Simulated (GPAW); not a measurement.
# A Fe chain with a Pt atom on top of one atom: transmission at several levels

How well does a Fe chain with a Pt atom on top of one atom conduct at low bias, and how far do basis and functional move the answer?

Program: GPAW 26.7.0. Level of theory: GPAW LCAO, PAW setups; Landauer transmission from Green's functions with principal layers (ASE), zero bias. Results are calculated unless marked as measured.

## 1. Starting point

The cell holds 12 atoms: 11 Fe and 1 Pt. Its edges and angles: a = 9.000 Å, b = 9.000 Å, c = 24.860 Å, α = 90.0°, β = 90.0°, γ = 90.0°. Regions: left lead, 5 atoms (5 Fe); channel, 2 atoms (1 Fe and 1 Pt); right lead, 5 atoms (5 Fe). Vacuum lies along a and b. The structure is stacked along c, and the current runs across the ab planes.

## 2. GPAW, dzp

Localised orbitals split the wire into layers that couple to their neighbours alone, which is what the Green's function method needs; double zeta with polarisation is the usual level for numbers.

Contents of run.py:

```python
import json
import numpy as np
from ase import Atoms
from ase.transport.calculators import TransportCalculator
from gpaw import GPAW, FermiDirac
from gpaw.lcao.tools import get_lcao_hamiltonian
from scipy.linalg import eigh

# The junction with lead layers at both ends, along the third cell vector
device = Atoms(
    ['Fe', 'Fe', 'Fe', 'Fe', 'Fe', 'Fe', 'Pt', 'Fe', 'Fe', 'Fe', 'Fe', 'Fe'],
    positions=[
        [4.50000, 4.50000, 1.13000],
        [4.50000, 4.50000, 3.39000],
        [4.50000, 4.50000, 5.65000],
        [4.50000, 4.50000, 7.91000],
        [4.50000, 4.50000, 10.17000],
        [4.50000, 4.50000, 12.43000],
        [6.68950, 4.50000, 12.43000],
        [4.50000, 4.50000, 14.69000],
        [4.50000, 4.50000, 16.95000],
        [4.50000, 4.50000, 19.21000],
        [4.50000, 4.50000, 21.47000],
        [4.50000, 4.50000, 23.73000]],
    cell=[[9.0, 0.0, 0.0], [0.0, 9.0, 0.0], [0.0, 0.0, 24.86]],
    pbc=True,
    magmoms=[3.0, 3.0, 3.0, 3.0, 3.0, 3.0, 0.0, 3.0, 3.0, 3.0, 3.0, 3.0])

# One principal layer of the lead: the first 3 atoms of the device
lead = Atoms(
    ['Fe', 'Fe', 'Fe'],
    positions=[
        [4.50000, 4.50000, 1.13000],
        [4.50000, 4.50000, 3.39000],
        [4.50000, 4.50000, 5.65000]],
    cell=[[9.0, 0.0, 0.0], [0.0, 9.0, 0.0], [0.0, 0.0, 6.78]],
    pbc=True,
    magmoms=[3.0, 3.0, 3.0])

settings = dict(mode='lcao', basis='dzp', xc='PBE', h=0.18,
                occupations=FermiDirac(0.1), maxiter=250,
                mixer=dict(beta=0.05, nmaxold=8, weight=100.0),
                convergence=dict(density=0.0001))
energies = np.arange(-2, 2 + 1e-9, 0.05)
eta = 0.0001
n1, n2 = 1, 1
# k and -k transmit alike, so half of the mesh across the current serves
mesh = [(i, j) for i in range(n1) for j in range(n2) if (i, j) <= (-i % n1, -j % n2)]
weights = np.array([1 if (i, j) == (-i % n1, -j % n2) else 2 for i, j in mesh]) / (n1 * n2)

# [... helper functions left out ...]
fermi_lead = ground_state(lead, (1, 1, 17), 'lead.txt')
fermi_device = ground_state(device, (1, 1, 3), 'device.txt')
# [... loop over the mesh left out, but for ...]
        # Shift the lead onto the potential of the device's first layer
        shift = ((H[:, 0, 0] - H0[:, 0, 0]) / S0[0, 0]).real.mean()
# [...]
kT = 8.617333e-5 * 77
bias = [0.1, 0.2, 0.5, 1.0, 1.5, 2.0]
# [... integrals and printing left out ...]
```

Launch:

```sh
OMP_NUM_THREADS=1 OPENBLAS_NUM_THREADS=1 python run.py
```

Log:

```text
basis functions: device 192, principal layer 45
Fermi level: lead -1.7343 eV, device -1.8807 eV; lead shifted by 0.0227 eV
largest coupling past the next layer 5.77e-05 eV, largest misfit of the first layer 0.117 eV
  E-E_F (eV)   T up        T down      [channel counts left out]
    -2.000    2.8523e+00  9.4255e-01
    -1.950    2.7421e+00  9.4335e-01
    -1.900    2.6358e+00  9.4374e-01
    -1.850    2.5407e+00  9.4377e-01
    -1.800    2.4622e+00  9.4340e-01
    -1.750    2.4023e+00  9.4258e-01
    -1.700    2.3594e+00  9.4119e-01
    -1.650    2.3299e+00  9.3904e-01
    -1.600    2.3102e+00  9.3575e-01
    -1.550    2.2975e+00  9.3067e-01
    -1.500    2.2888e+00  9.2249e-01
    -1.450    2.2807e+00  9.0836e-01
    -1.400    2.2640e+00  8.8083e-01
    -1.350    2.2271e+00  8.1444e-01
    -1.300    2.1655e+00  5.7077e-01
    -1.250    2.0967e+00  7.9314e-01
[...]
1.650    9.9925e-01  2.8897e+00
     1.700    9.9911e-01  2.6695e+00
     1.750    9.9893e-01  2.6702e+00
     1.800    9.9868e-01  2.7645e+00
     1.850    9.9836e-01  2.6648e+00
     1.900    9.9795e-01  2.0582e+00
     1.950    9.9744e-01  9.9183e-01
     2.000    9.9681e-01  9.9498e-01
conductance at 77 K: 1.2081 G0 a cell; thermopower -1.789 uV/K
current from the zero-bias T(E) at 0.1 V: 9.4802 uA
current from the zero-bias T(E) at 0.2 V: 19.699 uA
current from the zero-bias T(E) at 0.5 V: 55.83 uA
current from the zero-bias T(E) at 1.0 V: 124.72 uA
current from the zero-bias T(E) at 1.5 V: 187.63 uA
current from the zero-bias T(E) at 2.0 V: 252.86 uA
```

Wall time 5.4 min (1 thread of Arm Neoverse V2, shared host); peak memory 1.6 GiB.

Numbers from this step:

- conductance: 1.208 G₀
- largest coupling past the next principal layer: 5.77e-5 eV
- largest misfit of the first principal layer: 0.1174 eV
- shift that aligns the lead: 0.02267 eV
- basis functions of the junction: 192
- basis functions of a principal layer: 45
- transmission at the Fermi level, spin up: 0.02745
- transmission at the Fermi level, spin down: 2.374

Each spin. The transmission, zone mean by energy, zero at the Fermi level:

| energy (eV) | T, spin up | T, spin down |
| --- | --- | --- |
| -2.00 | 2.85 | 0.943 |
| -1.85 | 2.54 | 0.944 |
| -1.70 | 2.36 | 0.941 |
| -1.60 | 2.31 | 0.936 |
| -1.45 | 2.28 | 0.908 |
| -1.30 | 2.17 | 0.571 |
| -1.15 | 1.01 | 1.46 |
| -1.05 | 0.139 | 1.72 |
| -0.90 | 0.242 | 2.49 |
| -0.75 | 0.498 | 1.52 |
| -0.60 | 0.607 | 1.32 |
| -0.50 | 0.638 | 1.79 |
| -0.35 | 0.623 | 2.02 |
| -0.20 | 0.516 | 2.06 |
| -0.05 | 0.173 | 2.19 |
| 0.00 | 0.0275 | 2.37 |
| 0.05 | 0.0336 | 2.57 |
| 0.20 | 0.759 | 3.17 |
| 0.35 | 0.956 | 3.59 |
| 0.50 | 0.990 | 3.56 |
| 0.60 | 0.996 | 3.45 |
| 0.75 | 0.999 | 3.20 |
| 0.90 | 0.999 | 3.60 |
| 1.05 | 0.999 | 3.16 |
| 1.15 | 0.999 | 2.97 |
| 1.30 | 0.999 | 2.82 |
| 1.45 | 0.999 | 2.76 |
| 1.60 | 0.999 | 2.82 |
| 1.70 | 0.999 | 2.67 |
| 1.85 | 0.998 | 2.66 |
| 2.00 | 0.997 | 0.995 |

Not self-consistent under bias; the bias window is split evenly. Table of current through one cell, from the zero-bias transmission by bias:

| bias (V) | current through one cell, from the zero-bias transmission (μA) |
| --- | --- |
| 0.100 | 9.48 |
| 0.200 | 19.7 |
| 0.500 | 55.8 |
| 1.000 | 125 |
| 1.500 | 188 |
| 2.000 | 253 |

Table of transmission of the three most open eigenchannels by energy, zero at the Fermi level:

| energy (eV) | channel 1 up | channel 2 up | channel 3 up | channel 1 down | channel 2 down | channel 3 down |
| --- | --- | --- | --- | --- | --- | --- |
| -2.00 | 0.992 | 0.944 | 0.530 | 0.943 | 0 | 0 |
| -1.85 | 0.991 | 0.949 | 0.455 | 0.944 | 0 | 0 |
| -1.70 | 0.994 | 0.953 | 0.377 | 0.941 | 0 | 0 |
| -1.50 | 0.997 | 0.953 | 0.317 | 0.922 | 0 | 0 |
| -1.35 | 0.993 | 0.954 | 0.233 | 0.814 | 2.1e-9 | 1.7e-11 |
| -1.20 | 0.995 | 0.993 | 0.0301 | 0.627 | 0.607 | 0.00398 |
| -1.05 | 0.139 | 5.2e-9 | 2.3e-10 | 0.958 | 0.639 | 0.126 |
| -0.90 | 0.242 | 1.1e-11 | 1.0e-12 | 0.961 | 0.833 | 0.590 |
| -0.70 | 0.546 | 0 | 0 | 0.999 | 0.209 | 0.120 |
| -0.55 | 0.625 | 0 | 0 | 0.997 | 0.384 | 0.192 |
| -0.40 | 0.634 | 0 | 0 | 0.995 | 0.833 | 0.143 |
| -0.25 | 0.568 | 0 | 0 | 0.994 | 0.922 | 0.109 |
| -0.10 | 0.325 | 0 | 0 | 0.995 | 0.946 | 0.104 |
| 0.00 | 0.0275 | 0 | 0 | 0.996 | 0.955 | 0.420 |
| 0.10 | 0.276 | 0 | 0 | 0.997 | 0.965 | 0.443 |
| 0.25 | 0.867 | 0 | 0 | 0.998 | 0.954 | 0.801 |
| 0.40 | 0.974 | 0 | 0 | 0.998 | 0.957 | 0.836 |
| 0.55 | 0.994 | 0 | 0 | 0.997 | 0.982 | 0.776 |
| 0.70 | 0.998 | 0 | 0 | 0.996 | 0.988 | 0.871 |
| 0.90 | 0.999 | 0 | 0 | 0.982 | 0.924 | 0.909 |
| 1.05 | 0.999 | 0 | 0 | 0.994 | 0.940 | 0.915 |
| 1.20 | 0.999 | 0 | 0 | 0.988 | 0.957 | 0.889 |
| 1.35 | 0.999 | 0 | 0 | 0.989 | 0.967 | 0.831 |
| 1.50 | 0.999 | 0 | 0 | 0.991 | 0.965 | 0.717 |
| 1.70 | 0.999 | 0 | 0 | 0.997 | 0.971 | 0.702 |
| 1.85 | 0.998 | 0 | 0 | 0.943 | 0.900 | 0.822 |
| 2.00 | 0.997 | 0 | 0 | 0.995 | 8.6e-10 | 7.6e-10 |

Site moment by atom:

| atom | site moment (μB) |
| --- | --- |
| Fe1 | 3.10 |
| Fe2 | 3.11 |
| Fe3 | 3.11 |
| Fe4 | 3.10 |
| Fe5 | 3.11 |
| Fe6 | 2.91 |
| Pt7 | 0.70 |
| Fe8 | 3.11 |
| Fe9 | 3.10 |
| Fe10 | 3.11 |
| Fe11 | 3.11 |
| Fe12 | 3.10 |

Couplings past the next layer reach 5.8e-5 eV, small enough to drop; the matrix elements of the cell's first layer differ from the bulk lead's by up to 0.12 eV. That layer keeps its own values in the calculation, and only beyond it is the lead taken as perfect. The Fermi levels of lead and junction count from different zeros of potential, one for each periodic cell; with both set to zero, the small remaining shift is what aligns them. Without spin-orbit coupling, which is large for these atoms, channel counts and T are those of the scalar-relativistic bands. By hand: G = 1.208 × 77.48 μS = 93.6 μS, a resistance of 10.7 kΩ; at 0.1 V a linear junction would pass 9.36 μA, and the integral over the bias window gives 9.48 μA.

## 3. Single-zeta polarised basis

One radial function a shell plus polarisation makes the matrices smaller; the question is what that costs.

run.py, as its differences from that of step 2:

```diff
@@ -39,3 +39,3 @@
 
-settings = dict(mode='lcao', basis='dzp', xc='PBE', h=0.18,
+settings = dict(mode='lcao', basis='szp(dzp)', xc='PBE', h=0.18,
                 occupations=FermiDirac(0.1), maxiter=250,
```

Log:

```text
basis functions: device 114, principal layer 27
Fermi level: lead -0.0826 eV, device -0.5543 eV; lead shifted by 0.0641 eV
largest coupling past the next layer 5.85e-05 eV, largest misfit of the first layer 0.110 eV
  E-E_F (eV)   T up        T down      [channel counts left out]
    -2.000    3.0083e+00  9.2875e-01
    -1.950    2.8881e+00  9.3761e-01
    -1.900    2.7714e+00  9.4472e-01
    -1.850    2.6737e+00  9.5048e-01
    -1.800    2.5979e+00  9.5517e-01
    -1.750    2.5456e+00  9.5897e-01
    -1.700    2.5137e+00  9.6201e-01
    -1.650    2.4971e+00  9.6434e-01
    -1.600    2.4864e+00  9.6592e-01
    -1.550    2.4627e+00  9.6660e-01
    -1.500    2.4039e+00  9.6591e-01
    -1.450    2.3051e+00  9.6259e-01
    -1.400    2.1827e+00  9.5224e-01
    -1.350    2.0484e+00  9.0782e-01
    -1.300    1.9922e+00  3.5976e-02
    -1.250    1.9917e+00  9.7852e-01
[...]
1.650    9.8584e-01  2.8077e+00
     1.700    9.8272e-01  2.6005e+00
     1.750    9.7892e-01  2.8625e+00
     1.800    9.7426e-01  2.8244e+00
     1.850    9.6850e-01  2.8354e+00
     1.900    9.6132e-01  2.9034e+00
     1.950    9.5226e-01  2.8808e+00
     2.000    9.4071e-01  2.2859e+00
conductance at 77 K: 1.4396 G0 a cell; thermopower -3.995 uV/K
current from the zero-bias T(E) at 0.1 V: 10.988 uA
current from the zero-bias T(E) at 0.2 V: 21.469 uA
current from the zero-bias T(E) at 0.5 V: 56.147 uA
current from the zero-bias T(E) at 1.0 V: 124.84 uA
current from the zero-bias T(E) at 1.5 V: 197.28 uA
current from the zero-bias T(E) at 2.0 V: 264.14 uA
```

The job ended after 2.5 min (1 thread; peak memory 1.5 GiB).

Numbers from this step:

```yaml
conductance: 1.440 G₀
thermopower: -3.995 μV/K
largest_coupling_past_the_next_principal_layer: 5.85e-5 eV
largest_misfit_of_the_first_principal_layer: 0.1097 eV
shift_that_aligns_the_lead: 0.06408 eV
basis_functions_of_the_junction: 114
basis_functions_of_a_principal_layer: 27
transmission_at_the_fermi_level_spin_up: 0.8188
transmission_at_the_fermi_level_spin_down: 2.085
```

Each spin. Transmission, zone mean against energy, zero at the Fermi level:

| energy (eV) | T, spin up | T, spin down |
| --- | --- | --- |
| -2.000 | 3.01 | 0.929 |
| -1.800 | 2.60 | 0.955 |
| -1.600 | 2.49 | 0.966 |
| -1.400 | 2.18 | 0.952 |
| -1.200 | 1.96 | 0.998 |
| -1.000 | 0.128 | 1.93 |
| -0.800 | 0.579 | 2.26 |
| -0.750 | 0.651 | 2.73 |
| -0.600 | 0.765 | 1.63 |
| -0.450 | 0.794 | 1.42 |
| -0.400 | 0.789 | 1.59 |
| -0.200 | 0.569 | 2.00 |
| 0.000 | 0.819 | 2.08 |
| 0.200 | 0.995 | 2.48 |
| 0.400 | 0.999 | 4.03 |
| 0.550 | 1.000 | 4.09 |
| 0.600 | 1.000 | 4.07 |
| 0.750 | 1.000 | 3.18 |
| 0.800 | 1.000 | 3.47 |
| 1.000 | 0.999 | 3.17 |
| 1.200 | 0.998 | 2.71 |
| 1.400 | 0.995 | 2.82 |
| 1.600 | 0.988 | 2.84 |
| 1.800 | 0.974 | 2.82 |
| 2.000 | 0.941 | 2.29 |

Not self-consistent under bias; the bias window is split evenly. Current through one cell, from the zero-bias transmission against bias:

| bias (V) | current through one cell, from the zero-bias transmission (μA) |
| --- | --- |
| 0.100 | 11.0 |
| 0.200 | 21.5 |
| 0.500 | 56.1 |
| 1.000 | 125 |
| 1.500 | 197 |
| 2.000 | 264 |

Table of transmission of the three most open eigenchannels by energy, zero at the Fermi level:

| energy (eV) | channel 1 up | channel 2 up | channel 3 up | channel 1 down | channel 2 down | channel 3 down |
| --- | --- | --- | --- | --- | --- | --- |
| -2.0000 | 0.987 | 0.982 | 0.615 | 0.929 | 0 | 0 |
| -1.7500 | 0.991 | 0.969 | 0.490 | 0.959 | 0 | 0 |
| -1.5000 | 0.998 | 0.987 | 0.403 | 0.966 | 0 | 0 |
| -1.2500 | 0.992 | 0.991 | 0.00867 | 0.979 | 7.8e-12 | 0 |
| -1.0000 | 0.128 | 5.1e-8 | 1.6e-9 | 0.995 | 0.680 | 0.187 |
| -0.7500 | 0.651 | 0 | 0 | 0.997 | 0.989 | 0.558 |
| -0.5000 | 0.791 | 0 | 0 | 0.998 | 0.279 | 0.0111 |
| -0.2500 | 0.687 | 0 | 0 | 0.997 | 0.826 | 0.127 |
| 0.0000 | 0.819 | 0 | 0 | 0.972 | 0.920 | 0.113 |
| 0.2500 | 0.998 | 0 | 0 | 0.912 | 0.883 | 0.744 |
| 0.5000 | 1.000 | 0 | 0 | 0.949 | 0.936 | 0.823 |
| 0.7500 | 1.000 | 0 | 0 | 0.967 | 0.956 | 0.888 |
| 1.0000 | 0.999 | 0 | 0 | 0.977 | 0.914 | 0.896 |
| 1.2500 | 0.997 | 0 | 0 | 0.935 | 0.932 | 0.863 |
| 1.5000 | 0.992 | 0 | 0 | 0.961 | 0.948 | 0.940 |
| 1.7500 | 0.979 | 0 | 0 | 0.995 | 0.988 | 0.880 |
| 2.0000 | 0.941 | 0 | 0 | 0.990 | 0.769 | 0.527 |

Site moment by atom:

| atom | site moment (μB) |
| --- | --- |
| Fe1 | 3.20 |
| Fe2 | 3.21 |
| Fe3 | 3.21 |
| Fe4 | 3.21 |
| Fe5 | 3.23 |
| Fe6 | 3.05 |
| Pt7 | 0.80 |
| Fe8 | 3.23 |
| Fe9 | 3.21 |
| Fe10 | 3.21 |
| Fe11 | 3.21 |
| Fe12 | 3.20 |

The conductance, 1.44 G₀, lies 19 % above that of the dzp run.

## 4. Minimal basis

The minimal basis is the cheapest rung: no second zeta and no polarisation.

run.py, as its differences from that of step 3:

```diff
@@ -39,3 +39,3 @@
 
-settings = dict(mode='lcao', basis='szp(dzp)', xc='PBE', h=0.18,
+settings = dict(mode='lcao', basis='sz(dzp)', xc='PBE', h=0.18,
                 occupations=FermiDirac(0.1), maxiter=250,
```

Log:

```text
basis functions: device 78, principal layer 18
Fermi level: lead 0.2384 eV, device -0.2453 eV; lead shifted by 0.0650 eV
largest coupling past the next layer 5.86e-05 eV, largest misfit of the first layer 0.110 eV
  E-E_F (eV)   T up        T down      [channel counts left out]
    -2.000    3.2068e+00  9.4464e-01
    -1.950    3.0770e+00  9.5522e-01
    -1.900    2.9531e+00  9.6353e-01
[...]
1.950    9.4604e-01  2.5909e+00
     2.000    9.3767e-01  1.4262e+00
conductance at 77 K: 1.311 G0 a cell; thermopower -4.438 uV/K
current from the zero-bias T(E) at 0.1 V: 10.634 uA
current from the zero-bias T(E) at 0.2 V: 22.484 uA
current from the zero-bias T(E) at 0.5 V: 62.652 uA
current from the zero-bias T(E) at 1.0 V: 135.26 uA
current from the zero-bias T(E) at 1.5 V: 210.15 uA
current from the zero-bias T(E) at 2.0 V: 275.55 uA
```

Elapsed: 1.7 min, on 1 thread; peak memory 1.5 GiB.

This step gave:

| Quantity | Value |
| --- | --- |
| conductance | 1.311 G₀ |
| thermopower | -4.438 μV/K |
| largest coupling past the next principal layer | 5.86e-5 eV |
| largest misfit of the first principal layer | 0.1096 eV |
| shift that aligns the lead | 0.06501 eV |
| basis functions of the junction | 78 |
| basis functions of a principal layer | 18 |
| transmission at the Fermi level, spin up | 0.2788 |
| transmission at the Fermi level, spin down | 2.282 |

The conductance, 1.31 G₀, lies 8.5 % above that of the dzp run.

## 5. LDA in the dzp basis: xc = "LDA"

Back in the dzp basis, the functional changes from PBE to LDA, to set the spread between functionals beside that between bases.

run.py, as its differences from that of step 4:

```diff
@@ -39,3 +39,3 @@
 
-settings = dict(mode='lcao', basis='sz(dzp)', xc='PBE', h=0.18,
+settings = dict(mode='lcao', basis='dzp', xc='LDA', h=0.18,
                 occupations=FermiDirac(0.1), maxiter=250,
```

Log:

```text
basis functions: device 192, principal layer 45
Fermi level: lead -2.1691 eV, device -2.2968 eV; lead shifted by 0.0175 eV
largest coupling past the next layer 3.89e-05 eV, largest misfit of the first layer 0.034 eV
  E-E_F (eV)   T up        T down      [channel counts left out]
    -2.000    3.1674e+00  9.4178e-01
    -1.950    3.0923e+00  9.4236e-01
    -1.900    2.9956e+00  9.4254e-01
[...]
1.950    9.9801e-01  1.9668e+00
     2.000    9.9756e-01  1.0002e+00
conductance at 77 K: 1.425 G0 a cell; thermopower -2.604 uV/K
current from the zero-bias T(E) at 0.1 V: 11.191 uA
current from the zero-bias T(E) at 0.2 V: 22.796 uA
current from the zero-bias T(E) at 0.5 V: 60.975 uA
current from the zero-bias T(E) at 1.0 V: 132.56 uA
current from the zero-bias T(E) at 1.5 V: 195.01 uA
current from the zero-bias T(E) at 2.0 V: 259.64 uA
```

The job ended after 1.8 min (1 thread; peak memory 1.6 GiB).

Numbers from this step:

| Quantity | Value |
| --- | --- |
| conductance | 1.425 G₀ |
| largest coupling past the next principal layer | 3.89e-5 eV |
| largest misfit of the first principal layer | 0.03447 eV |
| shift that aligns the lead | 0.01750 eV |
| basis functions of the junction | 192 |
| basis functions of a principal layer | 45 |
| transmission at the Fermi level, spin up | 0.2525 |
| transmission at the Fermi level, spin down | 2.578 |

The conductance, 1.42 G₀, lies 18 % above that of the dzp run.

## 6. The ladder

Times are for 1 thread of Arm Neoverse V2, shared host. The series side by side:

| no. | run | conductance (G₀) | time | memory (GiB) |
| --- | --- | --- | --- | --- |
| 1 | dzp | 1.208 | 5.4 min | 1.6 |
| 2 | szp | 1.440 | 2.5 min | 1.5 |
| 3 | sz | 1.311 | 1.7 min | 1.5 |
| 4 | dzp LDA | 1.425 | 1.8 min | 1.6 |

## 7. The levels side by side

The curves are compared point by point over the common energies.

This step: comparison of transmission and cost over codes and levels (GPAW 26.7.0).

Ladder, by row:

| step | code | T at the Fermi level (sum over the listed spins) | conductance (G0) | r.m.s. T(E) from the first | wall time (s) | peak memory (GiB) | threads |
| --- | --- | --- | --- | --- | --- | --- | --- |
| dzp | GPAW | 2.402 | 1.208 | 0 | 322.2 | 1.55 | 1 |
| szp | GPAW | 2.904 | 1.44 | 0.4536 | 149.3 | 1.53 | 1 |
| sz | GPAW | 2.56 | 1.311 | 0.582 | 101.8 | 1.48 | 1 |
| dzp-LDA | GPAW | 2.83 | 1.425 | 0.4238 | 107.8 | 1.55 | 1 |

The transmission, zone mean, sum over the listed spins by energy, zero at the Fermi level:

| energy (eV) | dzp | szp | sz | dzp-LDA |
| --- | --- | --- | --- | --- |
| -2.000 | 3.79 | 3.94 | 4.15 | 4.11 |
| -1.800 | 3.41 | 3.55 | 3.74 | 3.70 |
| -1.600 | 3.25 | 3.45 | 3.55 | 3.30 |
| -1.400 | 3.14 | 3.13 | 3.12 | 3.17 |
| -1.200 | 3.27 | 2.96 | 2.76 | 3.14 |
| -1.000 | 1.93 | 2.06 | 3.21 | 2.88 |
| -0.800 | 2.17 | 2.84 | 3.55 | 1.92 |
| -0.750 | 2.02 | 3.38 | 3.74 | 1.88 |
| -0.600 | 1.92 | 2.40 | 2.65 | 1.79 |
| -0.400 | 2.62 | 2.38 | 2.49 | 2.60 |
| -0.200 | 2.57 | 2.57 | 2.93 | 2.72 |
| 0.000 | 2.40 | 2.90 | 2.56 | 2.83 |
| 0.200 | 3.93 | 3.47 | 4.47 | 4.03 |
| 0.400 | 4.75 | 5.03 | 5.19 | 4.86 |
| 0.450 | 4.67 | 4.85 | 4.98 | 4.98 |
| 0.550 | 5.11 | 5.09 | 5.35 | 4.80 |
| 0.600 | 4.44 | 5.07 | 5.01 | 4.75 |
| 0.700 | 4.51 | 4.83 | 4.13 | 4.05 |
| 0.800 | 4.55 | 4.47 | 3.92 | 4.69 |
| 0.850 | 4.70 | 4.57 | 3.94 | 4.53 |
| 0.950 | 4.42 | 4.41 | 3.48 | 4.21 |
| 1.000 | 3.31 | 4.17 | 3.73 | 4.09 |
| 1.050 | 4.16 | 3.74 | 3.77 | 4.00 |
| 1.200 | 3.91 | 3.71 | 3.80 | 3.86 |
| 1.400 | 3.77 | 3.81 | 3.79 | 3.81 |
| 1.600 | 3.81 | 3.83 | 3.92 | 3.90 |
| 1.800 | 3.76 | 3.80 | 3.78 | 3.77 |
| 2.000 | 1.99 | 3.23 | 2.36 | 2.00 |

(Continued in part 2 of 2.)

[Logs are printed without paths, hosts, clocks, repeated set-up lines and the standing remarks that a program may print on its own settings, such as how far it seeks lower states.]

[Hosts, paths, dates, database ids (printed as entryN), source tags and the programs' standing remarks are cut or masked in the printed files.]
